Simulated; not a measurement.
## ZrC (model cell, started as zinc blende): phonon inputs changed

Aim: a phonon run on ZrC (model cell, started as zinc blende) at the usual settings, then tests of other inputs against it.

Calculated with an electronic-structure code; DFT PBE, scalar-relativistic, plane waves, PAW.

The structure was built from a prototype and need not be the compound's stable phase.

### Step 1. Starting point

The structure is cubic, space group F-43m (No. 216). The conventional cell has a = 5.090 Å, b = 5.090 Å, c = 5.090 Å, α = 90.00°, β = 90.00°, γ = 90.00°. Nearest to Zr lie 4 C at 2.20 Å. Nearest to C lie 4 Zr at 2.20 Å. Farther neighbours are not listed.

### Step 2. Zone-centre response

The cell comes from relaxations at this level that are not shown. The zone centre comes first: it holds the modes that light can see, as far as symmetry allows. The response to a homogeneous field gives the Born charges and the dielectric tensor, and its change with displacement the Raman tensors.

input.yaml

```yaml
crystal:
  lattice:
    - [0.0, 2.5452401236, 2.5452401236]
    - [2.5452401236, 0.0, 2.5452401236]
    - [2.5452401236, 2.5452401236, 0.0]
  atoms:
    - { symbol: Zr, position: [0.0, 0.0, 0.0] }
    - { symbol: C, position: [0.25, 0.25, 0.25] }
kpoints:
  mp_grid: { grid: [12, 12, 12] }
hamiltonian:
  xc: pbe
scf:
  occupations: { method: fixed }
output:
  eigenvalues: true
phonons:
  method: dfpt
  dielectric: true
  rigid_motions: translations
  raman: true
```

Run with:

```sh
dft run input.yaml --threads 4 --pin off --max-ram 7168MiB --backend cpu --events-out ev --progress --plain --runs-dir out
```

Numbers of over 12 decimals in the logs are rounded to 6 here.

What it wrote:

```text
Engine: dft, aarch64-unknown-linux-gnu
Pseudopotentials: kind: paw
Pseudopotential: Zr, paw, valence charge 12, recommended cutoff 420 eV (normal), Zr.paw
Pseudopotential: C, paw, valence charge 4, recommended cutoff 420 eV (normal), C.paw
Functional definition: PBE
  parameter kappa = 0.804
  parameter beta = 0.066725
  exchange = pbe_x(kappa = kappa, mu = beta*pi^2/3)
  correlation = pbe_c(beta = beta)
Crystal: 2 atoms, lattice volume = 32.977 Å³
Basis set: ecut = 420 eV, 645 PW (Γ), exchange–correlation on 50×50×50 points (8 copies of the dense FFT grid, shifted against one another)
Bands: 12, of which v1, the nominal top of the filled ones, is band 8 counted from 1 (7 counted from 0)
Symmetry: 24 space group operations
k-points: 280 of 1728 (irreducible under 4 space group operations, time reversal used)
Non-local potential: Zr, projectors of the file, l = 0: 3, l = 1: 2, l = 2: 2, l = 3: 2
Non-local potential: C, projectors of the file, l = 0: 2, l = 1: 2, l = 2: 1
PAW form: soft (Blöchl's): semilocal exchange-correlation on the pseudo side does not see the compensation charge
PAW one-centre angular grid: Zr, 590 points (default); XC on 64 Gauss nodes
PAW one-centre angular grid: C, 110 points (default); XC on 64 Gauss nodes
Initial density: superposition of atomic densities (neutral atoms: chi_scale 0, normalization atom), corrected by the library's trained network
Initial wavefunctions: pseudopotential atomic-orbital guess
Functional: x = pbe(κ = 0.804, μ = 0.219515), c = pbe(β = 0.066725)
SCF iter   1: F=—  HF=-4435.271583 eV  |F-HF|=—  |Δ(HF+E_count)|=         —  Δρ=1.01e-2  dr2=5.42e-2  ethr=1.77e-3  ⟨swp⟩=4.0  Hψ=16069  notcnv=0  defer=367
preconditioner: auto → none  [insulator: Δε(μ)=0.601 eV  Ē_g=7.670 eV  n_scr=8 (ndim 8)  ℏωp=18.3 eV  f_vac=0.000  ε∞_Penn≈6.7]
SCF iter   2: F=—  HF=-4435.269073 eV  |F-HF|=—  |Δ(HF+E_count)|=   2.51e-3  Δρ=9.69e-3  dr2=4.24e-2  ethr=3.39e-4  ⟨swp⟩=2.1  Hψ=7050  notcnv=0  defer=550
SCF iter   3: F=—  HF=-4435.259856 eV  |F-HF|=—  |Δ(HF+E_count)|=   9.22e-3  Δρ=1.52e-3  dr2=3.60e-4  ethr=2.65e-4  ⟨swp⟩=2.0  Hψ=4968  notcnv=0  defer=546
SCF iter   4: F=—  HF=-4435.260035 eV  |F-HF|=—  |Δ(HF+E_count)|=   1.79e-4  Δρ=3.56e-4  dr2=2.54e-5  ethr=2.25e-6  ⟨swp⟩=2.4  Hψ=6029  notcnv=0  defer=558
SCF iter   5: F=—  HF=-4435.260028 eV  |F-HF|=—  |Δ(HF+E_count)|=   7.92e-6  Δρ=1.79e-4  dr2=5.75e-6  ethr=1.59e-7  ⟨swp⟩=2.0  Hψ=5532  notcnv=0
SCF iter   6: F=—  HF=-4435.260026 eV  |F-HF|=—  |Δ(HF+E_count)|=   1.18e-6  Δρ=1.79e-5  dr2=5.88e-8  ethr=3.59e-8  ⟨swp⟩=3.0  Hψ=6029  notcnv=0
SCF iter   7: F=—  HF=-4435.260026 eV  |F-HF|=—  |Δ(HF+E_count)|=   3.25e-7  Δρ=1.79e-6  dr2=4.47e-10  ethr=3.67e-10  ⟨swp⟩=2.0  Hψ=5549  notcnv=0
SCF iter   8: F=-4435.260026 eV  HF=-4435.260026 eV  |F-HF|=9.09e-13  |Δ(HF+E_count)|=  6.68e-10  Δρ=1.08e-7  dr2=3.05e-12  ethr=1.00e-12  ⟨swp⟩=6.6  Hψ=14810  notcnv=0
the search or the solves at the SCF's close seem to have found levels that the self-consistency loop had missed (the run counts 4). By its estimate they hold under 1e-12 electrons; where the run keeps them, the occupations were computed again with them
SCF 1 converged in 8 iterations: F = -4435.260026 eV  dr2 = 3.05e-12
  greatest PAW one-centre occupation: 0.996 electrons in one spin orbital (limit 2), on the Zr atom at site 0 (counted from 0), in its partial waves of l = 0
NSCF: frozen V_eff on 280 k-points
NSCF: frozen V_eff on 58 k-points
DFPT response loops at Γ: preconditioner auto → none (the input reference at scf.mixing.eps_inf says where Resta's filter doesn't serve); β = 0.50; Broyden in place of MSR1
── the response to a field inside a basis, on 16×16×16 k-points: an SCF that follows is theirs, and a resumed run solves both again ──
Bands: 9, of which v1, the nominal top of the filled ones, is band 8 counted from 1 (7 counted from 0)
k-points: 408
Initial density: handed on by an earlier stage of this run
Initial wavefunctions: pseudopotential atomic-orbital guess (no wavefunctions were taken with the density)
Eigensolver: Dense (408 Hₖ)
SCF iter   1: F=—  HF=-4435.260007 eV  |F-HF|=—  |Δ(HF+E_count)|=         —  Δρ=1.90e-4  dr2=2.07e-6  ethr=1.00e-1
preconditioner: auto → none  [insulator: Δε(μ)=0.510 eV  Ē_g=5.241 eV  n_scr=8 (ndim 8)  ℏωp=18.3 eV  f_vac=0.000  ε∞_Penn≈13.2]
SCF iter   2: F=—  HF=-4435.260010 eV  |F-HF|=—  |Δ(HF+E_count)|=   2.17e-6  Δρ=9.40e-5  dr2=5.63e-7  ethr=1.29e-8
SCF iter   3: F=—  HF=-4435.260011 eV  |F-HF|=—  |Δ(HF+E_count)|=   1.00e-6  Δρ=4.59e-5  dr2=9.28e-7  ethr=3.52e-9
SCF iter   4: F=—  HF=-4435.260010 eV  |F-HF|=—  |Δ(HF+E_count)|=   1.75e-7  Δρ=6.07e-6  dr2=3.74e-9  ethr=3.52e-9
SCF iter   5: F=—  HF=-4435.260010 eV  |F-HF|=—  |Δ(HF+E_count)|=   3.21e-9  Δρ=1.02e-6  dr2=1.18e-10  ethr=2.34e-11
SCF iter   6: F=-4435.260010 eV  HF=-4435.260010 eV  |F-HF|=9.09e-13  |Δ(HF+E_count)|=  8.37e-11  Δρ=6.65e-8  dr2=8.99e-13  ethr=1.00e-12
SCF 1 converged in 6 iterations: F = -4435.260010 eV  dr2 = 8.99e-13
DFPT response loops at Γ: mixed as the last ones told, above
DFPT response loops at Γ: mixed as the last ones told, above
WARN: field response: ε∞ stands inside a basis, on 16×16×16 points; the force constants stand on the 12×12×12 k-mesh, whose period is 11.16 times the interband length at k = (0.1667, 0.4167, -0.3333), direct gap 0.677 eV, under 14: take them and everything formed from them as unconverged, and compare with a denser kpoints.mp_grid
SCF converged after 8 iterations
Free energy (F): -4435.260026 eV
Harris-Foulkes:  -4435.260026 eV  (|F-HF|=9.09e-13)
Internal energy: -4435.260026 eV  (E = F + TS)
E sigma→0 (E₀):  -4435.260026 eV
Fermi energy:    10.706591 eV
--- Per-component energies (eV) ---
  E_band       = -108.883937
  E_kinetic    = 421.065742
  E_local      = -807.608739  (includes V_loc(G=0)·N_el)
  E_nonlocal   = 105.830735
  E_hartree    = 254.222934
  E_xc         = -210.028026
  E_vxc        = -250.801378  (∫ρ·V_xc dr)
  E_paw        = -3052.305571  (= ΣΔE_a)
  E_vpaw       = -85.816186  (= ΣTr[D̂ρ^β])
  E_aug_tail   = 0.000029  (compensation charges beyond the density's cutoff)
  E_ewald      = -1146.437131
  E_smearing   = -0.000000  (= −TS)
  E_closure    = 0.000000  (closes the sum)
  Σ components = -4435.260026   (vs F -4435.260026, Δ=0.00e0)
--- Band table (eV; the first three rows and the last of 280) ---
  k-point 0: bands = [... 4 lower, 0.8569, 8.4214, 8.4214, 8.4214, 13.7618, 13.7618, 14.0473, 19.0841]
  k-point 1: bands = [... 4 lower, 0.9508, 8.3030, 8.4782, 8.4782, 13.6822, 13.6822, 14.3580, 18.9000]
  k-point 2: bands = [... 4 lower, 1.2030, 8.0712, 8.6249, 8.6249, 13.5405, 13.5405, 15.0785, 18.5349]
  k-point 279: bands = [... 4 lower, 2.5444, 8.0880, 9.3527, 10.6468, 11.2154, 13.7249, 15.2673, 16.4733]
--- Phonons (Γ-DFPT): 2 representative perturbations + reference, on 280 of 1728 k-points (Σ response iterations 6) ---
  k mesh reduced under 4 symmetry operations, with k and −k counted as one. Each operation leaves every solved perturbation unchanged. A smaller set is not considered because the run solves the response to a homogeneous field
  ASR residual: 6.112e-5 → 0.000e0 eV/Å²; symmetrization residual: 2.181e-7 eV/Å²
  ASR residual per site (eV/Å²): 5.40e-5 6.11e-5
  Γ frequencies (cm⁻¹): 0.00 0.00 0.00 512.36 512.36 512.36
  ε∞ (high-frequency dielectric tensor):
       28.845454     0.000000     0.000000
        0.000000    28.845454    -0.000000
        0.000000    -0.000000    28.845454
  ε⁰ (static dielectric tensor: ions relaxed, cell fixed):
       39.332457     0.000000     0.000000
        0.000000    39.332457    -0.000000
        0.000000    -0.000000    39.332457
  ε⁰ − ε∞ (ionic part):
       10.487003     0.000000     0.000000
        0.000000    10.487003    -0.000000
        0.000000    -0.000000    10.487003
  softest optical mode at Γ: 512.36 cm⁻¹; the repairs (sum rule, projections) moved no ω² at Γ by more than (1.19 cm⁻¹)²
  Born effective charges Z* (e; rows j = field, columns β = displacement):
    site 0:
         4.42516    0.00000    0.00000
         0.00000    4.42516    0.00000
        -0.00000    0.00000    4.42516
    site 1:
        -4.42516   -0.00000   -0.00000
        -0.00000   -4.42516   -0.00000
         0.00000   -0.00000   -4.42516
  Z* charge neutrality: 1.828e-4 e pre-enforcement
  solved inside a basis spanned on kpoints, on 16×16×16 k-points transformed towards the longest dipole: ε∞ is read to err by 1.0e-1, Z* by 2.4e-2 e (field_mesh: kpoints solves on kpoints); Z* is corrected for what the basis lacks
  Raman tensors (in the event stream and the table raman_tensors.tsv): an entry may err by 9.3e-1 Å², one of the second-order susceptibility by 4.5e2 pm/V (basis, points and sum rule); their sum over the sites missed zero by 3.796e-4 Å² ahead of its enforcement
  optical modes at Γ without the LO–TO term, one row a degenerate level:
      ω (cm⁻¹)  modes    IR ((D/Å)²/amu)  static Raman (Å⁴/amu)  depolarisation
        512.36      3           127.6972              1977.3277           0.750
  optical modes at Γ + LO–TO along q̂ = [1.0000, 0.0000, 0.0000]:
      ω (cm⁻¹)  modes    IR ((D/Å)²/amu)  static Raman (Å⁴/amu)  depolarisation
        512.36      2            85.1315              1318.2185           0.750
        598.29      1            42.5657            335089.0962           0.750
  optical modes at Γ + LO–TO along q̂ = [0.0000, 1.0000, 0.0000]:
      ω (cm⁻¹)  modes    IR ((D/Å)²/amu)  static Raman (Å⁴/amu)  depolarisation
        512.36      2            85.1315              1318.2185           0.750
        598.29      1            42.5657            335089.0962           0.750
  optical modes at Γ + LO–TO along q̂ = [0.0000, 0.0000, 1.0000]:
      ω (cm⁻¹)  modes    IR ((D/Å)²/amu)  static Raman (Å⁴/amu)  depolarisation
        512.36      2            85.1315              1318.2185           0.750
        598.29      1            42.5657            335089.0962           0.750
```

Wall time 2.5 min (4 threads of Arm Neoverse V1, shared host); peak memory 1.6 GiB.

Reading the cycles: dr2 is the Hartree energy of the density residual (eV), the measure of convergence; HF is the Harris–Foulkes estimate of the energy, which meets the free energy F at convergence.

This step gave:

```
gap on the k-mesh                                       : 0.4900 eV
volume per atom                                         : 16.49 Å³
sum-rule residual before enforcement                    : 6.11e-5 eV/Å²
miss of the charge sum rule                             : 1.83e-4 e
estimated error of the dielectric tensor                : 0.1038
estimated error of the Born charges                     : 0.02408 e
point group                                             : -43m
highest optical mode at the zone centre (no LO-TO term) : 512.4 cm⁻¹
lowest optical zone-centre mode                         : 512.4 cm⁻¹
mean high-frequency dielectric constant                 : 28.85
largest Born charge (third of the trace)                : 4.425 e
mean static dielectric constant                         : 39.33
top of the zone-centre spectrum with the field          : 598.3 cm⁻¹
```

Without the LO-TO term. Patterns of degenerate modes are one choice out of their space. The modes at Γ (shares of kinetic energy by element, %):

```csv
mode,frequency (cm⁻¹),symmetry,Zr %,C %
1,0.0,acoustic,88,12
2,0.0,acoustic,88,12
3,0.0,acoustic,88,12
4,512.4,T2,12,88
5,512.4,T2,12,88
6,512.4,T2,12,88
```

Displacements in mode 6 (512.4 cm⁻¹), the largest set to 1:
```
Zr1  0.00 -0.13 -0.02
C2   0.00  1.00  0.18
```

Before it was imposed, the acoustic sum rule was missed by 6.1e-5 eV/Å² and the charge sum rule by 1.8e-4 e. Small misses are needed for a sound result but don't prove that mesh and cutoff are converged. The lowest optical mode is real, 512 cm⁻¹.

The log warns of the k mesh: “the force constants stand on the 12×12×12 k-mesh, whose period is 11.16 times the interband length at k = (0.1667, 0.4167, -0.3333), direct gap 0.677 eV, under 14: take them and everything formed from them as unconverged”.

### Step 3. The dispersion

Stability and thermal properties need the whole zone. Linear response on a 4×4×4 q mesh gives force constants as far as a supercell of that size would, and the tensors from the zone-centre run are typed in so that the long-range dipole term is interpolated apart.

input.yaml, the sections that differ from step 2:

```yaml
phonons:
  method: dfpt
  qmesh: [4, 4, 4]
  temperatures: { t_max: 1000, t_step: 50 }
  qpath:
    path:
      - [[0.0, 0.0, 0.0], [-0.5, -0.5, 0.0], [-0.375, -0.375, 0.25]]
      - [[-0.375, 0.0, 0.375], [0.0, 0.0, 0.0], [0.0, 0.0, 0.5], [-0.5, -0.25, 0.25], [-0.5, -0.5, 0.0]]
    npoints: 10
  non_analytic_term:
    high_frequency_dielectric_tensor: [[28.8455, 0.0, 0.0], [0.0, 28.8455, 0.0], [0.0, 0.0, 28.8455]]
    born_effective_charges:
      - { species: Zr, tensor: [[4.4252, 0.0, 0.0], [0.0, 4.4252, 0.0], [0.0, 0.0, 4.4252]] }
      - { species: C, tensor: [[-4.4252, 0.0, 0.0], [0.0, -4.4252, 0.0], [0.0, 0.0, -4.4252]] }
    source: "zone-centre run at this cell"
# crystal, kpoints, hamiltonian, scf, output: as in step 2
```

What it wrote:

```text
Warning: phonons: the dynamical matrix that this run interpolates holds no multipole term above the dipole-dipole one, and a site of this crystal is no centre of inversion, so its interpolated transverse optical and acoustic branches and sound speeds can stay off near Gamma, and the density of states and the thermodynamics with them. What a run solves at a wave vector of phonons.qpoints, Gamma apart, where the deck admits one, is free of this, and under fd what a larger phonons.supercell samples
[...]
Crystal: 2 atoms, lattice volume = 32.977 Å³
Basis set: ecut = 420 eV, 645 PW (Γ), exchange–correlation on 50×50×50 points (8 copies of the dense FFT grid, shifted against one another)
Bands: 12, of which v1, the nominal top of the filled ones, is band 8 counted from 1 (7 counted from 0)
Symmetry: 24 space group operations
k-points: 72 of 1728 (time reversal used)
[...]
SCF iter   1: F=—  HF=-4435.271579 eV  |F-HF|=—  |Δ(HF+E_count)|=         —  Δρ=1.01e-2  dr2=5.42e-2  ethr=1.77e-3  ⟨swp⟩=3.9  Hψ=4128  notcnv=0  defer=90
[...]
SCF iter   8: F=-4435.260026 eV  HF=-4435.260026 eV  |F-HF|=0.00e0  |Δ(HF+E_count)|=  6.78e-10  Δρ=9.88e-8  dr2=2.41e-12  ethr=1.00e-12  ⟨swp⟩=4.7  Hψ=4138  notcnv=0
[...]
SCF 1 converged in 8 iterations: F = -4435.260026 eV  dr2 = 2.41e-12
[...]
NSCF: frozen V_eff on 72 k-points
[...]
DFPT response loops at q = (0, 0, 0) (fractional): preconditioner auto → none (the input reference at scf.mixing.eps_inf says where Resta's filter doesn't serve); β = 0.50; Broyden in place of MSR1
[...]
SCF converged after 8 iterations
Free energy (F): -4435.260026 eV
[...]
Internal energy: -4435.260026 eV  (E = F + TS)
E sigma→0 (E₀):  -4435.260026 eV
Fermi energy:    10.706591 eV
[...]
--- Band table (eV; the first three rows and the last of 72) ---
  k-point 0: bands = [... 4 lower, 0.8569, 8.4214, 8.4214, 8.4214, 13.7618, 13.7618, 14.0473, 19.0841]
  k-point 1: bands = [... 4 lower, 0.9508, 8.3030, 8.4782, 8.4782, 13.6822, 13.6822, 14.3580, 18.9000]
  k-point 2: bands = [... 4 lower, 1.2030, 8.0712, 8.6249, 8.6249, 13.5405, 13.5405, 15.0785, 18.5349]
  k-point 71: bands = [... 4 lower, 2.5444, 8.0880, 9.3527, 10.6468, 11.2154, 13.7249, 15.2673, 16.4733]
--- Phonons (Γ-DFPT): 2 representative perturbations + reference (Σ response iterations 6) ---
  ASR residual: 5.375e-5 → 0.000e0 eV/Å²; symmetrization residual: 2.354e-7 eV/Å²
  ASR residual per site (eV/Å²): 5.38e-5 4.07e-5
  Γ frequencies (cm⁻¹): 0.00 0.00 0.00 512.36 512.36 512.36
--- Phonons (arbitrary-q DFPT): 8 irreducible q on the 4×4×4 mesh ---
  q = [0.0000, 0.0000, 0.0000] (star 1, of the zone-centre solve; hermiticity 4.60e-8, symmetrization 1.07e-14): 0.00 0.00 0.00 512.36 512.36 512.36
  q = [0.0000, 0.0000, 0.2500] (star 8, 2 solved perturbations on 936 of 1728 k-point pairs; hermiticity 6.80e-8, symmetrization 2.83e-14): 66.83 66.83 174.42 507.63 507.63 635.25
[...]
q = [0.0000, 0.2500, 0.2500] (star 6, 4 solved perturbations in 1608 linear systems a pass and spin channel, the states on 510 of 1728 k-point pairs; hermiticity 4.96e-8, symmetrization 1.87e-14): 108.57 108.57 179.09 468.51 468.51 643.51
[...]
sum rule: each row above includes the acoustic sum rule's correction from the zone centre's row sums; it moved no ω² by more than (0.96 cm⁻¹)²
  mesh force constants: q→R imaginary residual 1.08e-18; ASR residual 5.375e-5 → 0.000e0 eV/Å²; symmetrization residual 3.997e-15 eV/Å²
  interpolated dispersion: 63 rows × 6 modes
  density of states and harmonic sums: on the 24×24×24 q-mesh, interpolated from the force constants of a 4×4×4 supercell (with the dipole–dipole term of supplied tensors)
  largest difference from the sums on the solved wave vectors: F 1.03e-2 eV, S 1.43e-5 and C_V 4.00e-6 eV/K
  zero-point energy: 0.128833 eV/cell   skipped modes (ω ≤ 0): 3   left out of the sums: 3.62e-5 of the cell's modes: C_V's classical limit lies that fraction below 3 k_B per atom; for a crystal, a wire or a layer, F and S can be off by more, and a phonons.interpolated_qmesh denser along its periods is the remedy for the sampling
```

It took 2.4 min on 4 threads; peak memory 1.8 GiB.

Numbers from this step:

```
sum-rule residual before enforcement                       : 5.38e-5 eV/Å²
lowest frequency on the path                               : 0 cm⁻¹
highest frequency on the path or at a solved wavevector    : 650 cm⁻¹
mean frequency                                             : 346.4 cm⁻¹
Debye temperature (second moment)                          : 736 K
logarithmic mean frequency                                 : 283.9 cm⁻¹
lowest mode on the q mesh (acoustic modes at Γ apart)      : 66.83 cm⁻¹
zero-point energy per atom                                 : 64.42 meV
heat capacity at 300 K                                     : 19.30 J/(mol atoms K)
vibrational entropy at 300 K                               : 20.49 J/(mol atoms K)
edges of the widest gap between branches, on path and mesh : 255.3, 412.7 cm⁻¹
```

Frequencies (cm⁻¹) solved at each irreducible wavevector; negative means imaginary. Frequencies by wavevector, by row:

```csv
q in reciprocal lattice units,star,mode 1,mode 2,mode 3,mode 4,mode 5,mode 6
0 0 0,1,0,0,0,512.4,512.4,512.4
0 0 0.25,8,66.8,66.8,174.4,507.6,507.6,635.2
0 0 -0.5,4,101,101,251.9,502.2,502.2,631.3
0 0.25 0.25,6,108.6,108.6,179.1,468.5,468.5,643.5
0 0.25 -0.5,24,140.9,177,237.3,460.1,473.8,633.5
0 0.25 -0.25,12,109.5,175.6,218.4,481.2,489.4,627.9
0 -0.5 -0.5,3,173.8,173.8,255.3,412.8,412.8,650
0.25 -0.5 -0.25,6,189.6,199.8,233.8,426.4,482.2,623.2
```

Symmetry leaves 8 wavevectors to solve. The lowest mode among them, the acoustic zeros apart, lies at q = (0, 0, 0.25) and is real, 66.8 cm⁻¹.

(Continued in part 2 of 3.)

[Logs are printed without paths, hosts, clocks, repeated set-up lines and the standing remarks that a program may print on its own settings, such as how far it seeks lower states.]

[Hosts, paths, dates, database ids (printed as entryN), source tags and the programs' standing remarks are cut or masked in the printed files.]
